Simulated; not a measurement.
# Simulated STM of C2H4 on Mg(0001), bridge site, part 2 of 3

Wanted: filled- and empty-state images of C2H4 on Mg(0001), bridge site.

Plane-wave DFT, PBE-D3(BJ), built-in PAW (the session's first sound run).

So far, work function, upper face (eV): step 2 (relaxation) 3.60.

## (3) Band densities for the images

This step: plane-wave DFT, PBE-D3(BJ), built-in PAW; Tersoff-Hamann images.

In the Tersoff-Hamann model the current follows the density of the states between the Fermi level and the bias, at the tip's place. That density is a faint tail, so the mesh is dense, empty bands are added and converged tightly, and narrow windows give the spectrum.

input.yaml reads:

```yaml
crystal:
  lattice:
    - [9.63, 0.0, 0.0]
    - [4.815, 8.3398246384, 0.0]
    - [0.0, 0.0, 25.11304]
  atoms:
    - { symbol: Mg, position: [1.7e-09, 0.0, 0.338469576] }
    - { symbol: Mg, position: [1.7e-09, 0.33333333, 0.338469576] }
    - { symbol: Mg, position: [-3.3e-09, 0.66666667, 0.338469576] }
    - { symbol: Mg, position: [0.3333333317, 0.0, 0.338469576] }
    - { symbol: Mg, position: [0.3333333317, 0.33333333, 0.338469576] }
    - { symbol: Mg, position: [0.3333333317, 0.66666667, 0.338469576] }
    - { symbol: Mg, position: [0.6666666667, 0.0, 0.338469576] }
    - { symbol: Mg, position: [0.6666666717, 0.33333333, 0.338469576] }
    - { symbol: Mg, position: [0.6666666667, 0.66666667, 0.338469576] }
    - { symbol: Mg, position: [0.2225399573, 0.2222684661, 0.4408166521] }
    - { symbol: Mg, position: [0.222145166, 0.5548312533, 0.4408475759] }
    - { symbol: Mg, position: [0.2222090315, 0.8889152704, 0.4413653795] }
    - { symbol: Mg, position: [0.5556186482, 0.2220960369, 0.441193515] }
    - { symbol: Mg, position: [0.5563569141, 0.5548312533, 0.4408475759] }
    - { symbol: Mg, position: [0.556257991, 0.8886408142, 0.4407820674] }
    - { symbol: Mg, position: [0.8885249099, 0.2222684661, 0.4408166521] }
    - { symbol: Mg, position: [0.888521669, 0.5562899953, 0.4408673357] }
    - { symbol: Mg, position: [0.8884345282, 0.8886408142, 0.4407820674] }
    - { symbol: Mg, position: [-0.0006611912, -0.0001178522, 0.543224515] }
    - { symbol: Mg, position: [-0.0008079804, 0.3349492941, 0.5425845772] }
    - { symbol: Mg, position: [0.0002388717, 0.6667516108, 0.5435756572] }
    - { symbol: Mg, position: [0.3341123767, -0.0001178522, 0.543224515] }
    - { symbol: Mg, position: [0.3331865399, 0.3330799525, 0.5437087694] }
    - { symbol: Mg, position: [0.3341426491, 0.6650480351, 0.5426555332] }
    - { symbol: Mg, position: [0.66674681, -0.0001602866, 0.543790159] }
    - { symbol: Mg, position: [0.667066841, 0.3330799525, 0.5437087694] }
    - { symbol: Mg, position: [0.6663428508, 0.6667516108, 0.5435756572] }
    - { symbol: C, position: [0.2319213407, 0.008316688, 0.6740486581] }
    - { symbol: C, position: [0.0930953046, 0.008316688, 0.6740486581] }
    - { symbol: H, position: [0.2360554444, 0.1193716125, 0.6760058975] }
    - { symbol: H, position: [0.3470568565, 0.8970583019, 0.6722883474] }
    - { symbol: H, position: [0.9779062764, 0.1193716125, 0.6760058975] }
    - { symbol: H, position: [0.0892181749, 0.8970583019, 0.6722883474] }
kpoints:
  mp_grid: { grid: [6, 6, 1] }
hamiltonian:
  xc: pbe
  dispersion: d3bj
scf:
  occupations: { method: fermi_dirac, width: 0.05 }
  convergence: { dr2_threshold: 1.0e-09 }
  n_extra_bands: 58
efield:
  axis: 3
  dipole_correction: true
  ramp_position: 0.97
  ramp_width: 0.06
output:
  band_densities:
    - { e_range: [-0.05, 0] }
    - { e_range: [-0.4, 0] }
    - { e_range: [-1.2, 0] }
    - { e_range: [0, 0.05] }
    - { e_range: [0, 0.4] }
    - { e_range: [0, 1.2] }
    - { e_range: [-2.0, -1.8] }
    - { e_range: [-1.8, -1.6] }
    - { e_range: [-1.6, -1.4] }
    - { e_range: [-1.4, -1.2] }
    - { e_range: [-1.2, -1.0] }
    - { e_range: [-1.0, -0.8] }
    - { e_range: [-0.8, -0.6] }
    - { e_range: [-0.6, -0.4] }
    - { e_range: [-0.4, -0.2] }
    - { e_range: [-0.2, 0.0] }
    - { e_range: [0.0, 0.2] }
    - { e_range: [0.2, 0.4] }
    - { e_range: [0.4, 0.6] }
    - { e_range: [0.6, 0.8] }
    - { e_range: [0.8, 1.0] }
    - { e_range: [1.0, 1.2] }
    - { e_range: [1.2, 1.4] }
    - { e_range: [1.4, 1.6] }
    - { e_range: [1.6, 1.8] }
    - { e_range: [1.8, 2.0] }
  band_residual_tolerance: 0.0001
  dos: { projected: true, e_range: [-5, 4] }
  write_potential: true
  write_density: true
  volumetric_format: npy
basis:
  ecutwfc: "600 eV"
```

The run is started by

```console
$ dft run input.yaml --threads 4 --pin off --max-ram 12288MiB --backend cpu --events-out ev --progress --plain --runs-dir out
```

Numbers of over 12 decimals in the logs are rounded to 6 here.

Log:

```text
[...]
Crystal: 33 atoms, lattice volume = 2016.891 Å³
Basis set: ecut = 600 eV, 67415 PW (Γ)
Bands: 199, of which v1, the nominal top of the filled ones, is band 141 counted from 1 (140 counted from 0)
Symmetry: 2 space group operations
[...]
k-points: 13 of 36 (time reversal used)
[...]
SCF iter   1: F=—  HF=-52508.055210 eV  |F-HF|=—  |Δ(HF+E_count)|=         —  Δρ=1.01e-3  dr2=1.32e-1  ethr=1.77e-3  p=-0.084 e·Å  D=-7.50e-3 V/Å  ΔV_dip=0.19 eV  dr2_dipole=1.07e-2  V_vac-E_F(+/−)=4.03/3.84 eV  ⟨swp⟩=9.2  Hψ=12898  notcnv=0  defer=222
[...]
SCF iter   9: F=-52508.038591 eV  HF=-52508.038591 eV  |F-HF|=2.33e-10  |Δ(HF+E_count)|=  6.18e-10  Δρ=7.75e-8  dr2=1.89e-10  ethr=1.00e-12  p=0.076 e·Å  D=6.78e-3 V/Å  ΔV_dip=-0.17 eV  dr2_dipole=3.92e-12  V_vac-E_F(+/−)=3.63/3.80 eV  ⟨swp⟩=27.3  Hψ=15912  notcnv=0
SCF 1 converged in 9 iterations: F = -52508.038591 eV  dr2 = 1.89e-10
[...]
WARN: The input density's exchange-correlation potential varies sharply where the density is thin. Do not read a vacuum level from v_tot or v_xc, or from such a field of the output density. On a cell that repeats whose density bears no net charge and no dipole along the vacuum's axis use v_es (v_loc + v_h of the components); under efield.dipole_correction with no amplitude use v_es + v_field, which holds any external [...]
SCF converged after 9 iterations
Free energy (F): -52508.038591 eV
[...]
Internal energy: -52507.901213 eV  (E = F + TS)
E sigma→0 (E₀):  -52507.969902 eV
Entropy (-TS):   -0.137378 eV (-4.163 meV/atom)
Fermi energy:    -0.637395 eV
Dipole field:    D = 0.006779 V/Å  (p = 0.075563 e·Å, saw-weighted, corrected)
Work function:   Φ+ = 3.6266 eV   Φ− = 3.7968 eV
[...]
--- Band table (eV; the first three rows and the last of 13) ---
  k-point 0: bands = [... 137 lower, -0.8796, -0.8196, -0.8168, -0.6971, -0.6897, 0.0215, 0.0312, 0.3341, ... 54 higher]
  k-point 1: bands = [... 137 lower, -0.8890, -0.7516, -0.7470, -0.5758, -0.5637, -0.0007, 0.1424, 0.2030, ... 54 higher]
  k-point 2: bands = [... 137 lower, -1.1557, -0.7485, -0.7183, -0.6160, -0.6116, -0.4868, 0.0750, 0.1037, ... 54 higher]
  k-point 12: bands = [... 137 lower, -1.2216, -1.1097, -1.0088, -0.8380, -0.6577, -0.3690, -0.3279, -0.2688, ... 54 higher]
--- Band densities, each state counted as filled ---
  window                                       electrons  max residual (eV)  cut levels
  e_range: [-0.05, 0]                           1.000000             2.8e-6           0
  e_range: [-0.4, 0]                            6.055556             2.8e-6           0
  e_range: [-1.2, 0]                           16.277778             2.8e-6           0
  e_range: [0, 0.05]                            0.777778             4.5e-6           0
  e_range: [0, 0.4]                             5.111111             2.6e-5           0
  e_range: [0, 1.2]                            15.055556             2.8e-5           0
  e_range: [-2, -1.8]                           1.333333             7.9e-7           0
  e_range: [-1.8, -1.6]                         2.333333             8.2e-7           0
  e_range: [-1.6, -1.4]                         2.500000             6.7e-7           0
  e_range: [-1.4, -1.2]                         2.166667             7.5e-7           0
  e_range: [-1.2, -1]                           2.000000             6.7e-7           0
  e_range: [-1, -0.8]                           2.000000             7.4e-7           0
  e_range: [-0.8, -0.6]                         3.222222             1.0e-6           0
  e_range: [-0.6, -0.4]                         3.000000             9.2e-7           0
  e_range: [-0.4, -0.2]                         2.388889             1.8e-6           0
  e_range: [-0.2, 0]                            3.666667             2.8e-6           0
  e_range: [0, 0.2]                             2.777778             2.6e-5           0
  e_range: [0.2, 0.4]                           2.333333             2.6e-5           0
  e_range: [0.4, 0.6]                           1.222222             2.6e-5           0
  e_range: [0.6, 0.8]                           3.000000             2.6e-5           0
  e_range: [0.8, 1]                             4.666667             2.8e-5           0
  e_range: [1, 1.2]                             1.055556             1.9e-5           0
  e_range: [1.2, 1.4]                           4.611111             3.3e-5           0
  e_range: [1.4, 1.6]                           2.277778             3.4e-5           0
  e_range: [1.6, 1.8]                           2.833333             3.3e-5           0
  e_range: [1.8, 2]                             4.055556             3.4e-5           0
```

Wall time 5.5 min (4 threads of Arm Neoverse V2, shared host); peak memory 9.5 GiB.

Reading the cycles: dr2 is the Hartree energy of the density residual (eV), the measure of convergence; HF is the Harris–Foulkes estimate of the energy, which meets the free energy F at convergence.

This step gave:

```
energy at zero smearing        : -52507.9699 eV
work function, upper face      : 3.627 eV
work function, lower face      : 3.797 eV
dipole along the normal        : 0.07556 e·Å
decay constant at -0.05 V      : 1.067 Å⁻¹
decay constant at -0.4 V       : 1.088 Å⁻¹
decay constant at -1.2 V       : 1.102 Å⁻¹
decay constant at +0.05 V      : 1.059 Å⁻¹
decay constant at +0.4 V       : 1.065 Å⁻¹
decay constant at +1.2 V       : 1.060 Å⁻¹
step between the vacuum levels : -0.1702 eV
```

Tip height over the top atom over a1 and a2. Constant current at the density 2.903e-09 e/Å^3, sample bias +0.05 V.

Ten even steps from '_' (2.52 Å) to '@' (5.71 Å):
```
@@@@@@@@@@@@@@@@@@@@@@%%%%##**++++==--====++**####%%%%
%%@@@@@@@@@@@@@@@@@@@@%%%%####**++==----==++****##%%%%
%%%%@@@@@@@@@@@@@@@@@@%%%%####**++====----==++**####%%
%%%%%%@@@@@@@@@@@@@@@@%%%%####**++++==------==++**####
##%%%%%%@@@@@@@@@@@@@@%%%%####****++==------====++**##
####%%%%%%%%@@@@@@@@%%%%%%####****++==--::::--==++++**
****####%%%%%%%%%%%%%%%%%%####****++==--::..::--==++++
++****######%%%%%%%%%%%%######**++++==--::......::====
==++++****##################****++====--..______..::--
--==++++******############****++++==----::..______..::
::--====++++****************++++++==----::..........::
--------====++++++++++++++++++++====------------------
==----------========++++++========----------==========
++======------------======------------======++++++++++
**++++++====------::::::::::::::----====++++++++******
********++++====--::..........::::--==++++++**********
######******++++==--::..______..::--==++++****########
%%##########**++++==--::..____..::====++****##########
%%%%%%%%######****++==--::......--==++++**######%%%%%%
%%%%%%%%%%%%####****++==--::::::--==++++**####%%%%%%%%
@@@@@@@@%%%%%%%%####**++==--::::--==++++**####%%%%%%@@
@@@@@@@@@@@@%%%%%%##****++==------====++**####%%%%%%@@
@@@@@@@@@@@@@@%%%%%%##****++==----====++**####%%%%@@@@
@@@@@@@@@@@@@@@@%%%%%%##**++++==----==++**####%%%%@@@@
@@@@@@@@@@@@@@@@@@%%%%####**++====--==++****##%%%%@@@@
@@@@@@@@@@@@@@@@@@@@%%%%##****++========++**####%%%%@@
@@@@@@@@@@@@@@@@@@@@%%%%####**++========++****##%%%%@@
```
Columns: a1 from 0 to 0.975; rows upwards: a2 from 0 to 0.975.

Tip height over the top atom over a1 and a2. Constant current at the density 1.723e-06 e/Å^3, sample bias +0.4 V.

Values in Å, 12 rows by 16 columns, each cell a mean:
```
3.48 3.66 3.76 3.78 3.73 3.61 3.37 2.96 2.51 2.29 2.28 2.28 2.27 2.37 2.75 3.20
3.09 3.36 3.53 3.60 3.60 3.53 3.36 3.05 2.65 2.35 2.29 2.29 2.29 2.30 2.41 2.74
2.58 2.87 3.10 3.25 3.29 3.27 3.15 2.93 2.64 2.39 2.32 2.31 2.32 2.31 2.32 2.39
2.37 2.46 2.61 2.77 2.86 2.88 2.83 2.70 2.53 2.40 2.34 2.33 2.34 2.34 2.33 2.34
2.35 2.36 2.39 2.45 2.51 2.55 2.55 2.51 2.44 2.39 2.36 2.35 2.35 2.36 2.36 2.35
2.38 2.37 2.36 2.37 2.39 2.41 2.42 2.42 2.40 2.37 2.36 2.36 2.37 2.39 2.39 2.39
2.46 2.43 2.39 2.37 2.36 2.36 2.37 2.37 2.37 2.36 2.36 2.37 2.40 2.44 2.47 2.48
2.68 2.62 2.53 2.43 2.37 2.35 2.35 2.35 2.35 2.35 2.35 2.37 2.43 2.53 2.62 2.68
3.08 3.06 2.96 2.76 2.54 2.39 2.33 2.33 2.33 2.33 2.33 2.35 2.45 2.69 2.90 3.04
3.44 3.46 3.42 3.28 3.03 2.69 2.40 2.31 2.31 2.31 2.31 2.32 2.45 2.82 3.14 3.34
3.62 3.70 3.70 3.63 3.47 3.20 2.76 2.39 2.29 2.29 2.29 2.29 2.38 2.79 3.21 3.48
3.63 3.76 3.81 3.79 3.70 3.51 3.18 2.70 2.35 2.27 2.28 2.27 2.29 2.59 3.06 3.43
```
Columns: a1 from 0 to 0.975; rows upwards: a2 from 0 to 0.975.

Tip height over the top atom over a1 and a2. Constant current at the density 6.059e-06 e/Å^3, sample bias +1.2 V.

Ten even steps from '0' (2.27 Å) to '9' (3.72 Å):
```
999999999988642100000024678
899999999998753100000013568
788999899988754200000001356
678888888887654210000000235
456777777777653210000000023
245566655665543210000000001
123444444444432100000000000
001223322233221100000000000
000111111111111000000000000
000000000000000000000000000
000000000000000000000000000
000000000000000000000000000
000000000000000000000000000
000000000000000000000000000
000000000000000000000000000
000000000000000000000000000
110000000000000000000000011
111111000000000000000011111
222222110000000000000122232
444444321000000000001233444
655665543200000000001234566
777777665321000000001345677
888888876542000000001346778
999899988754200000001346788
999999999875310000001246789
999999999986531000000145789
999999999987642000000135689
```
Columns: a1 from 0 to 0.975; rows upwards: a2 from 0 to 0.975.

Tip height over the top atom over a1 and a2. Constant current at the density 2.284e-08 e/Å^3, sample bias -0.4 V.

Ten even steps from '_' (4.53 Å) to '@' (5.58 Å):
```
##%%@@@@@@@@@@@@%%%%##**==--::..____________..--==++##
####%%@@@@@@@@@@@@%%##**++--::..____________..::--++**
**##%%%%@@@@@@@@%%%%##**++==--..______________..::==++
++**####%%%%%%%%%%%%##**++==--::..____________....--==
--++****####%%%%%%####**++==--::..______________..::--
::--==++****########****++==--::..________________..::
..::--==++++**********++====--::....________________..
....::--====++++++++++====----::....________________..
__....::::--============----::::....__________________
__......::::::------------::::......__________________
____........::::::::::::::::::......__________________
______............::::::::............______........__
......................................................
......................................................
::..............____..........____............::::::::
::::::::........____________________........::::::::::
------::::::......__________________......::::--------
======----::::....__________________......::----======
++++++++==----::....________________....::::--====++++
********++++==--::....________________..::----==++****
########****++==--::....______________..::--==++++**##
##%%%%%%####**++==--::..______________..::--==++**####
%%%%%%%%%%%%##**++==--::..______________..::==++**####
%%@@@@@@@@@@%%##**++==--::..____________..::--++**##%%
%%@@@@@@@@@@@@%%##**++==::..____________..::--==**##%%
%%@@@@@@@@@@@@@@%%##**++--::..____________..::==++**##
%%%%@@@@@@@@@@@@%%%%##++==--..____________..::--++**##
```
Columns: a1 from 0 to 0.975; rows upwards: a2 from 0 to 0.975.

Density over a1 and a2. Constant height 5 Å over the top atom, sample bias +0.05 V.

Ten even steps from '_' (0.00 × 1e-8 e/Å³) to '@' (1.54 × 1e-8 e/Å³):
```
++**##@@@@@@@@%%##++==--::..__________________..::--==
==++**##%%@@@@%%##**==--::....________________....::--
--==++**##%%%%%%##**++--::....__________________....::
::--==++****####**++==--::::..____________________....
..::--====++++**++++==--::::....____________________..
....::::--==========----::::....______________________
__....::::------------::::....________________________
____......::::::::::::::......________________________
________........::::..........________________________
____________..............____________________________
______________________________________________________
______________________________________________________
______________________________________________________
______________________________________________________
______________________________________________________
..________________________________________________....
........____________________________________..........
::::........________________________________......::::
::::::::::....____________________________......::::::
----------::::....________________________....::::----
==++++====--::::....______________________....::----==
++******++==----::....____________________....::--==++
**######****++==--::....__________________....::--==++
**##%%%%%%##**++==--::..__________________....::--==++
**##%%@@@@%%##**++--::....________________....::--==++
**##%%@@@@@@%%##**==--::....________________..::::==++
++##%%@@@@@@@@%%**++==::::..________________....::--==
```
Columns: a1 from 0 to 0.975; rows upwards: a2 from 0 to 0.975.

(Part 2 of 3 ends here.)

[Logs are printed without paths, hosts, clocks, repeated set-up lines and the standing remarks that a program may print on its own settings, such as how far it seeks lower states.]

[Hosts, paths, dates, database ids (printed as entryN), source tags and the programs' standing remarks are cut or masked in the printed files.]
